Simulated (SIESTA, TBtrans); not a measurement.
# Green-function transport: 1,7-heptanedithiolate between adatoms on two Al(111) faces, 3 x 3 cell, part 2 of 2

A study of how the conductance of 1,7-heptanedithiolate between adatoms on two Al(111) faces, 3 x 3 cell changes with the level of theory. The current runs along the third cell vector; the first and last atoms are layers of the leads.

SIESTA 5.4.2 and TBtrans 5.4.2; PBE, numerical atomic orbitals (DZP), PseudoDojo norm-conserving files converted to PSML; other levels are named step by step (the session's first sound run).

So far. Step 2 (The electrode): SIESTA lists orbital radii in bohr. The longest on the lead's atoms, 7.97 bohr, is 4.22 Å, so two such orbitals overlap up to 8.43 Å; the nearest atoms of layers two apart are 9.47 Å apart. The projectors of the pseudopotentials let the Hamiltonian reach a little farther than the overlap. Step 3 (Self-consistent junction, 0 V, case PBE, DZP): This run is periodic; the leads' self-energies come in only at the next step.

### Step 4. Transmission at zero bias, case PBE, DZP

This step: PBE, numerical atomic orbitals (DZP), PseudoDojo norm-conserving files converted to PSML; Hamiltonian of the periodic cell between leads' self-energies (TBtrans 5.4.2).

With the Hamiltonian fixed, the transmission follows on an energy grid along the real axis; no further self-consistency is needed.

Input file TBT.fdf:

```
TS.Voltage 0 eV
TBT.HS DEV.TSHS
%block TBT.k
  4 0 0 0.0
  0 4 0 0.0
  0 0 1 0.0
%endblock TBT.k
%block TBT.Contour.line
  from -1.02 eV to 1.02 eV
  delta 0.04 eV
  method mid-rule
%endblock TBT.Contour.line
TBT.T.Bulk true
TBT.DOS.Gf true
TBT.T.Eig 3
TBT.Elecs.Eta 0.0001 eV
%include DEV.fdf
```

The run is started by

```bash
> OMP_NUM_THREADS=1 mpirun -n 4 tbtrans TBT.fdf > dzp.tbt0.out
```

What it wrote:

```text
[set-up: chosen lines alone; mixer, timer, moment and ruler lines and repeats of a warning are left out throughout]
                           *  WELCOME TO TBtrans  *
reinit: Reading from file TBT.fdf
reinit: System Label: DEV
tbt: Number of transport k-points = 10
tbt: Electronic temperature (reference)             =  300.0000 K
tbt: No applied bias
tbt:           >> Electrodes <<
tbt: >> Left
tbt:   Chemical shift                               =    0.000000 eV
tbt:   Electronic temperature                       =  300.000000 K
tbt:   Electrode self-energy imaginary Eta          =  0.1000E-03 eV
tbt: >> Right
tbt:   Chemical shift                               =    0.000000 eV
tbt:   Electronic temperature                       =  300.000000 K
tbt:   Electrode self-energy imaginary Eta          =  0.1000E-03 eV
ts:              >> TBtrans contour <<
 Left principal cell is extending out with 3456 elements:
    Atom 19 connects with atom 2
    Orbital 245 connects with orbital 24
    Hamiltonian value: |H(245,17574)|@R=2 =  0.108E-06 eV
    Overlap          :  S(245,17574)|@R=2 =   0.00
 Right principal cell is extending out with 3456 elements:
    Atom 2 connects with atom 19
    Orbital 24 connects with orbital 245
    Hamiltonian value: |H(24,26570)|@R=-2 =  0.108E-06 eV
    Overlap          :  S(24,26570)|@R=-2 =   0.00
Region (43): [A]-device
  [ 28 -- 70 ]
  [ 1 -- 27 ]
  [ 28 -- 35 ]
  [ 71 -- 97 ]
  [ 51 -- 70 ]
Region (3): [TRI] device region
tbt: [memory] sum of electrode and sparse: 74.091 MB
tbt: Estimated file size of DEV.TBT.nc: 2.260 MB
[...]
Currents (ensure entire Fermi function window):
Left -> Right, V [V] / I [A]:  0.00000     V /  0.00000     A
Left -> Right, V [V] / P [W]:  0.00000     V /  0.00000     W
```

The job ended after 8.5 min (4 MPI ranks of Arm Neoverse V2, shared host; peak memory 0.61 GiB).

Numbers from this step:

* transmission at the Fermi level: 4.31e-4
* open channels of the lead: 12.06
* conductance: 5.47e-4 G₀

One spin. The transmission by energy, zero at the Fermi level:

```
energy (eV)  transmission
     -1.000       0.00138
     -0.920       0.00130
     -0.880       0.00128
     -0.800       0.00125
     -0.720       0.00115
     -0.640       0.00100
     -0.600        8.9e-4
     -0.520        7.9e-4
     -0.440        9.9e-4
     -0.360        5.8e-4
     -0.320        5.3e-4
     -0.240        5.1e-4
     -0.160        5.2e-4
     -0.120        5.9e-4
     -0.040        8.2e-4
      0.000        4.3e-4
      0.040        4.6e-4
      0.120        4.1e-4
      0.160        4.3e-4
      0.240        4.6e-4
      0.320        5.2e-4
      0.360        5.4e-4
      0.440        4.0e-4
      0.520        3.4e-4
      0.600        3.8e-4
      0.640        3.9e-4
      0.720        4.0e-4
      0.760        4.1e-4
      0.800        4.0e-4
      0.880        3.7e-4
      0.920        3.6e-4
      1.000        3.6e-4
```

At the mean Fermi level; k in fractions of b1, b2. Transmission by k:

```
   k1         k2  weight        t
-0.25   5.68e-18   0.125  2.81e-4
    0          0  0.0625  8.88e-4
  0.5  -1.14e-17  0.0625  1.88e-4
-0.25       0.25   0.125  5.88e-4
    0       0.25   0.125  2.84e-4
 0.25       0.25   0.125  2.73e-4
  0.5       0.25   0.125  6.74e-4
-0.25        0.5   0.125  6.75e-4
    0        0.5  0.0625  2.05e-4
  0.5        0.5  0.0625  6.50e-5
```

One spin. The open channels of the lead by energy, zero at the Fermi level:

```
energy (eV)  open channels of the lead
     -1.000                       11.3
     -0.960                       11.3
     -0.880                       12.1
     -0.840                       12.1
     -0.800                       12.1
     -0.720                       11.3
     -0.680                       11.3
     -0.640                       11.3
     -0.560                       11.7
     -0.520                       10.9
     -0.440                       10.9
     -0.400                       10.9
     -0.360                       10.9
     -0.280                       10.9
     -0.240                       11.7
     -0.200                       12.4
     -0.120                       11.7
     -0.080                       11.7
     -0.040                       12.1
      0.000                       12.1
      0.040                       12.1
      0.080                       12.1
      0.120                       11.3
      0.200                       11.7
      0.240                       12.4
      0.280                       12.4
      0.360                       12.1
      0.400                       12.1
      0.440                       12.1
      0.520                       12.4
      0.560                       12.4
      0.640                       12.4
      0.680                       12.4
      0.720                       12.4
      0.800                       13.9
      0.840                       13.9
      0.880                       14.7
      0.960                       14.7
      1.000                       15.1
```

Eigenchannel transmission against energy, zero at the Fermi level:

```
energy (eV)  channel 1  channel 2
     -1.000    0.00138     3.7e-7
     -0.960    0.00133     3.8e-7
     -0.880    0.00128     4.1e-7
     -0.840    0.00127     4.1e-7
     -0.800    0.00125     4.2e-7
     -0.720    0.00115     4.0e-7
     -0.680    0.00109     3.9e-7
     -0.640    0.00100     3.7e-7
     -0.560     8.4e-4     3.5e-7
     -0.520     7.9e-4     3.5e-7
     -0.440     9.9e-4     3.7e-7
     -0.400     7.4e-4     2.9e-7
     -0.360     5.8e-4     2.8e-7
     -0.280     5.1e-4     3.0e-7
     -0.240     5.1e-4     3.2e-7
     -0.200     5.1e-4     3.4e-7
     -0.120     5.9e-4     4.5e-7
     -0.080     7.7e-4     5.1e-7
     -0.040     8.2e-4     3.4e-7
      0.000     4.3e-4     3.2e-7
      0.040     4.6e-4     3.4e-7
      0.080     4.2e-4     3.5e-7
      0.120     4.1e-4     3.7e-7
      0.200     4.4e-4     4.4e-7
      0.240     4.6e-4     4.6e-7
      0.280     4.7e-4     4.8e-7
      0.360     5.3e-4     4.8e-7
      0.400     4.7e-4     4.2e-7
      0.440     4.0e-4     4.1e-7
      0.520     3.4e-4     4.4e-7
      0.560     3.6e-4     4.9e-7
      0.640     3.9e-4     5.4e-7
      0.680     4.0e-4     5.5e-7
      0.720     4.0e-4     5.6e-7
      0.800     4.0e-4     5.7e-7
      0.840     4.0e-4     5.6e-7
      0.880     3.7e-4     5.4e-7
      0.960     3.6e-4     5.8e-7
      1.000     3.6e-4     5.9e-7
```

The conductance is 5.5e-4 G0. That is a thermal mean; T at the Fermi level itself gives 4.3e-4 G0, and T(E) is not smooth near it. At the Fermi level one eigenchannel carries it, with T = 4.3e-4 (means over the transverse mesh). By hand: With G0 = 2e²/h = 77.48 µS, G = 5.5e-4 × 77.48 µS = 0.0424 µS, a resistance of 23.6 MΩ a cell.

### Step 5. Self-consistent junction, 0 V, case basis SZP

This step: PBE, numerical atomic orbitals (SZP), PseudoDojo norm-conserving files converted to PSML; periodic run of the junction (SIESTA 5.4.2).

Changed here: basis SZP. A smaller basis is cheaper as a rule and a larger one more complete; the conductance shows what that is worth. The electrode was run again at this level first.

Input file DEV.fdf:

```
SystemLabel DEV
NumberOfAtoms 97
NumberOfSpecies 4
%block ChemicalSpeciesLabel
  1 13 Al
  2 16 S
  3 1 H
  4 6 C
%endblock ChemicalSpeciesLabel
LatticeConstant 1.0 Ang
%block LatticeVectors
  8.570134 0.000000 0.000000
  4.285067 7.421954 0.000000
  0.000000 0.000000 33.550267
%endblock LatticeVectors
AtomicCoordinatesFormat Ang
%block AtomicCoordinatesAndAtomicSpecies
  0.000000 0.000000 1.166248 1
  1.428356 2.473985 1.166248 1
  2.856711 4.947969 1.166248 1
  2.856711 0.000000 1.166248 1
  4.285067 2.473985 1.166248 1
  5.713423 4.947969 1.166248 1
  5.713423 0.000000 1.166248 1
  7.141778 2.473985 1.166248 1
  8.570134 4.947969 1.166248 1
  1.428356 0.824662 3.498743 1
  2.856711 3.298646 3.498743 1
  4.285067 5.772631 3.498743 1
  4.285067 0.824662 3.498743 1
  5.713423 3.298646 3.498743 1
  7.141778 5.772631 3.498743 1
  7.141778 0.824662 3.498743 1
  8.570134 3.298646 3.498743 1
  9.998490 5.772631 3.498743 1
  2.856711 1.649323 5.831238 1
  4.285067 4.123308 5.831238 1
  5.713423 6.597292 5.831238 1
  5.713423 1.649323 5.831238 1
  7.141778 4.123308 5.831238 1
  8.570134 6.597292 5.831238 1
  8.570134 1.649323 5.831238 1
  9.998490 4.123308 5.831238 1
  11.426846 6.597292 5.831238 1
  4.285067 2.473985 7.930483 1
  3.509970 0.990948 9.358665 2
  5.434332 0.174475 10.534974 3
[... 61 atom lines left out ...]
  5.713423 1.649323 32.384019 1
  7.141778 4.123308 32.384019 1
  8.570134 6.597292 32.384019 1
  8.570134 1.649323 32.384019 1
  9.998490 4.123308 32.384019 1
  11.426846 6.597292 32.384019 1
%endblock AtomicCoordinatesAndAtomicSpecies
XC.Functional GGA
XC.Authors PBE
PAO.BasisSize SZP
PAO.EnergyShift 0.01 Ry
PAO.SplitNorm 0.15
Mesh.Cutoff 250 Ry
ElectronicTemperature 300 K
Spin non-polarized
MaxSCFIterations 200
SCF.MustConverge true
SCF.DM.Tolerance 0.0001
SCF.H.Tolerance 0.001 eV
SCF.Mixer.Method Pulay
SCF.Mixer.Weight 0.05
SCF.Mixer.History 10
WriteMullikenPop 1
%block kgrid.MonkhorstPack
  4 0 0 0.0
  0 4 0 0.0
  0 0 2 0.0
%endblock kgrid.MonkhorstPack
%block TS.Elecs
  Left
  Right
%endblock TS.Elecs
%block TS.Elec.Left
  HS ELEC.TSHS
  chemical-potential Left
  semi-inf-direction -A3
  electrode-position 1
  bulk false
  Eta 0.0001 eV
  Out-of-core true
  tbt.Out-of-core false
%endblock TS.Elec.Left
%block TS.Elec.Right
  HS ELEC.TSHS
  chemical-potential Right
  semi-inf-direction +A3
  electrode-position end -1
  bulk false
  Eta 0.0001 eV
  Out-of-core true
  tbt.Out-of-core false
%endblock TS.Elec.Right
%block TS.ChemPots
  Left
  Right
%endblock TS.ChemPots
%block TS.ChemPot.Left
  mu V/2
  contour.eq
    begin
      C-Left
      T-Left
    end
%endblock TS.ChemPot.Left
%block TS.Contour.C-Left
  part circle
  from -40.0 eV + V/2 to -10 kT + V/2
  points 25
  method g-legendre
%endblock TS.Contour.C-Left
%block TS.Contour.T-Left
  part tail
  from prev to inf
  points 10
  method g-fermi
%endblock TS.Contour.T-Left
%block TS.ChemPot.Right
  mu -V/2
  contour.eq
    begin
      C-Right
      T-Right
    end
%endblock TS.ChemPot.Right
%block TS.Contour.C-Right
  part circle
  from -40.0 eV - V/2 to -10 kT - V/2
  points 25
  method g-legendre
%endblock TS.Contour.C-Right
%block TS.Contour.T-Right
  part tail
  from prev to inf
  points 10
  method g-fermi
%endblock TS.Contour.T-Right
TS.Elecs.Neglect.Principal true
TS.Contours.Eq.Pole 2.5 eV
%block TS.Contours.nEq
  neq
%endblock TS.Contours.nEq
%block TS.Contour.nEq.neq
  part line
  from -|V|/2 - 5 kT to |V|/2 + 5 kT
  delta 0.02 eV
  method mid-rule
%endblock TS.Contour.nEq.neq
SaveElectrostaticPotential true
DM.UseSaveDM true
SolutionMethod diagon
TS.HS.Save true
```

The run is started by

```bash
> OMP_NUM_THREADS=1 mpirun -n 4 siesta DEV.fdf > szp.scf0.out
```

What it wrote:

```text
[...]
initatomlists: Number of atoms, orbitals, and projectors:     97   803  1494
siesta: k-grid: Number of k-points = 23
Attempting to read DM from file... Failed...
InitMesh: MESH = 72 x 72 x 320 = 1658880
[...]
iscf     Eharris(eV)        E_KS(eV)     FreeEng(eV)     dDmax    Ef(eV) dHmax(eV)
[...]
scf:   16    -6591.556891    -6591.556892    -6591.615005  0.000279 -4.386062  0.001958
   scf:   17    -6591.556891    -6591.556892    -6591.615006  0.000023 -4.385985  0.001903
   scf:   18    -6591.556893    -6591.556892    -6591.615006  0.000008 -4.385963  0.002002
   scf:   19    -6591.556892    -6591.556892    -6591.615007  0.000047 -4.385739  0.000706
[...]
SCF Convergence by DM+H criterion
max |DM_out - DM_in|         :     0.0000474755
max |H_out - H_in|      (eV) :     0.0007064545
SCF cycle converged after 19 iterations
siesta:         Total =   -6591.556892
siesta:         Fermi =      -4.385739
dhscf: Vacuum level (max, mean) =   -0.216611   -0.636089 eV
Job completed
```

Run time: 5.8 min. Hardware: 4 MPI ranks; peak memory 2 GiB.

Numbers from this step:

- free energy: -6591.6150 eV
- Fermi energy: -4.386 eV
- orbitals: 803

The largest force on an atom between the electrode layers is 2.2 eV/Å, so this geometry lies well off its minimum at this level.

### Step 6. Transmission at zero bias, case basis SZP

This step: PBE, numerical atomic orbitals (SZP), PseudoDojo norm-conserving files converted to PSML; Hamiltonian of the periodic cell between leads' self-energies (TBtrans 5.4.2).

TBT.fdf is that of step 4.

The run is started by

```bash
> OMP_NUM_THREADS=1 mpirun -n 4 tbtrans TBT.fdf > szp.tbt0.out
```

What it wrote:

```text
[set-up: chosen lines alone; mixer, timer, moment and ruler lines and repeats of a warning are left out throughout]
                           *  WELCOME TO TBtrans  *
reinit: Reading from file TBT.fdf
reinit: System Label: DEV
tbt: Number of transport k-points = 10
tbt: Electronic temperature (reference)             =  300.0000 K
tbt: No applied bias
tbt:           >> Electrodes <<
tbt: >> Left
tbt:   Chemical shift                               =    0.000000 eV
tbt:   Electronic temperature                       =  300.000000 K
[...]
Overlap          :  S(169,12166)|@R=2 =   0.00
 Right principal cell is extending out with 3456 elements:
    Atom 2 connects with atom 19
    Orbital 16 connects with orbital 169
    Hamiltonian value: |H(16,18394)|@R=-2 =  0.108E-06 eV
    Overlap          :  S(16,18394)|@R=-2 =   0.00
Region (43): [A]-device
  [ 28 -- 70 ]
  [ 1 -- 27 ]
  [ 28 -- 35 ]
  [ 71 -- 97 ]
  [ 51 -- 70 ]
Region (3): [TRI] device region
tbt: [memory] sum of electrode and sparse: 41.906 MB
tbt: Estimated file size of DEV.TBT.nc: 1.585 MB
[...]
Currents (ensure entire Fermi function window):
Left -> Right, V [V] / I [A]:  0.00000     V /  0.00000     A
Left -> Right, V [V] / P [W]:  0.00000     V /  0.00000     W
```

Run time: 2.9 min. Hardware: 4 MPI ranks; peak memory 0.4 GiB.

Numbers from this step:

| Item | Value |
| --- | --- |
| transmission at the Fermi level | 2.93e-4 |
| conductance | 3.50e-4 G₀ |

One spin. Table of transmission by energy, zero at the Fermi level:

```
energy (eV)  transmission
     -1.000        7.7e-4
     -0.960        7.5e-4
     -0.880        7.5e-4
     -0.840        7.5e-4
     -0.800        7.5e-4
     -0.720        7.1e-4
     -0.680        6.7e-4
     -0.640        6.2e-4
     -0.560        5.1e-4
     -0.520        4.9e-4
     -0.440        5.8e-4
     -0.400        5.2e-4
     -0.360        3.9e-4
     -0.280        3.4e-4
     -0.240        3.3e-4
     -0.200        3.4e-4
     -0.120        4.4e-4
     -0.080        5.5e-4
     -0.040        4.4e-4
      0.000        2.9e-4
      0.040        3.1e-4
      0.080        2.9e-4
      0.120        2.9e-4
      0.200        3.2e-4
      0.240        3.4e-4
      0.280        3.5e-4
      0.320        4.0e-4
      0.360        3.9e-4
      0.400        3.4e-4
      0.440        2.9e-4
      0.520        2.7e-4
      0.560        2.9e-4
      0.640        3.1e-4
      0.680        3.2e-4
      0.720        3.2e-4
      0.760        3.3e-4
      0.800        3.3e-4
      0.840        3.2e-4
      0.880        3.0e-4
      0.960        3.0e-4
      1.000        3.0e-4
```

The conductance is 3.5e-4 G0, 0.64 times that of the case PBE, DZP. That is a thermal mean; T at the Fermi level itself gives 2.9e-4 G0, and T(E) is not smooth near it. At the Fermi level one eigenchannel carries it, with T = 2.9e-4 (means over the transverse mesh).

### Step 7. The ladder of levels

This step: transmission of one junction over levels of basis, functional and code, with cost (SIESTA post-processed).

The levels are set side by side. They share one geometry, unless a row names other leads, so they differ by the settings that each row names.

Times from shared hosts. Ladder, by row:

```
    level  program  T at E_F, sum over listed spins  conductance (G0)  r.m.s. of T(E) from the first row  core-minutes, all zero-bias steps
 PBE, DZP  TBtrans                          4.31e-4           5.47e-4                                  0                               93.2
basis SZP  TBtrans                          2.93e-4           3.50e-4                            2.76e-4                               36.5
```

1e-10 stands for smaller values and for energies where a level's lead has no channel. Transmission against energy, zero at the Fermi level:

```
energy (eV)  PBE, DZP  basis SZP
     -1.000   0.00138     7.7e-4
     -0.960   0.00133     7.5e-4
     -0.880   0.00128     7.5e-4
     -0.840   0.00127     7.5e-4
     -0.800   0.00125     7.5e-4
     -0.720   0.00115     7.1e-4
     -0.680   0.00109     6.7e-4
     -0.640   0.00100     6.2e-4
     -0.560    8.4e-4     5.1e-4
     -0.520    7.9e-4     4.9e-4
     -0.440    9.9e-4     5.8e-4
     -0.400    7.4e-4     5.2e-4
     -0.360    5.8e-4     3.9e-4
     -0.280    5.1e-4     3.4e-4
     -0.240    5.1e-4     3.3e-4
     -0.200    5.1e-4     3.4e-4
     -0.120    5.9e-4     4.4e-4
     -0.080    7.7e-4     5.5e-4
     -0.040    8.2e-4     4.4e-4
      0.000    4.3e-4     2.9e-4
      0.040    4.6e-4     3.1e-4
      0.080    4.2e-4     2.9e-4
      0.120    4.1e-4     2.9e-4
      0.200    4.4e-4     3.2e-4
      0.240    4.6e-4     3.4e-4
      0.280    4.7e-4     3.5e-4
      0.360    5.4e-4     3.9e-4
      0.400    4.8e-4     3.4e-4
      0.440    4.0e-4     2.9e-4
      0.520    3.4e-4     2.7e-4
      0.560    3.6e-4     2.9e-4
      0.640    3.9e-4     3.1e-4
      0.680    4.0e-4     3.2e-4
      0.720    4.0e-4     3.2e-4
      0.760    4.1e-4     3.3e-4
      0.800    4.0e-4     3.3e-4
      0.840    4.0e-4     3.2e-4
      0.880    3.7e-4     3.0e-4
      0.960    3.6e-4     3.0e-4
      1.000    3.6e-4     3.0e-4
```

### Step 8. What came out

- conductance, PBE, DZP: 5.5e-4 G₀
- conductance, basis SZP: 3.5e-4 G₀

In words: The conductance is 5.5e-4 G0 by PBE, DZP and spans 3.5e-4 (basis SZP) to 5.5e-4 G0 (PBE, DZP) over the 2 levels of the ladder counted here; side tests aren't counted. So the choice matters moderately. Among rungs that give a conductance the cost spans 36 to 93 core-minutes on shared hosts, where costs within about 30 % count as alike and the number of cycles enters too; no other level comes within 10 % of the conductance by PBE, DZP. The geometry stands as built, unrelaxed; at zero bias the first case bears forces up to 1.2 eV/Å on atoms away from the electrode layers. Semilocal functionals misplace molecular levels, as a rule towards the Fermi level. The lower face lies in the electrode layer itself, so the junction's own Hamiltonian is kept there and the leads enter by their self-energies alone. In the case PBE, DZP T(E) doesn't run one way near the Fermi level; it lies from 4.2e-4 to 8.2e-4 within 0.08 eV. The transverse mesh and the energy step were not refined, so the conductance is not shown to be converged. Of the session's 7 records, 1 is not shown: repeated electrode runs and relaxations, cycles of the same form as earlier ones, some side tests of settings, or summaries that rest on unsound runs.

[Logs are printed without paths, hosts, clocks, repeated set-up lines and the standing remarks that a program may print on its own settings, such as how far it seeks lower states.]

[Hosts, paths, dates, database ids (printed as entryN), source tags and the programs' standing remarks are cut or masked in the printed files.]

[The hand estimate by Mott's formula is printed only where it lies within 25 % of the full integral.]
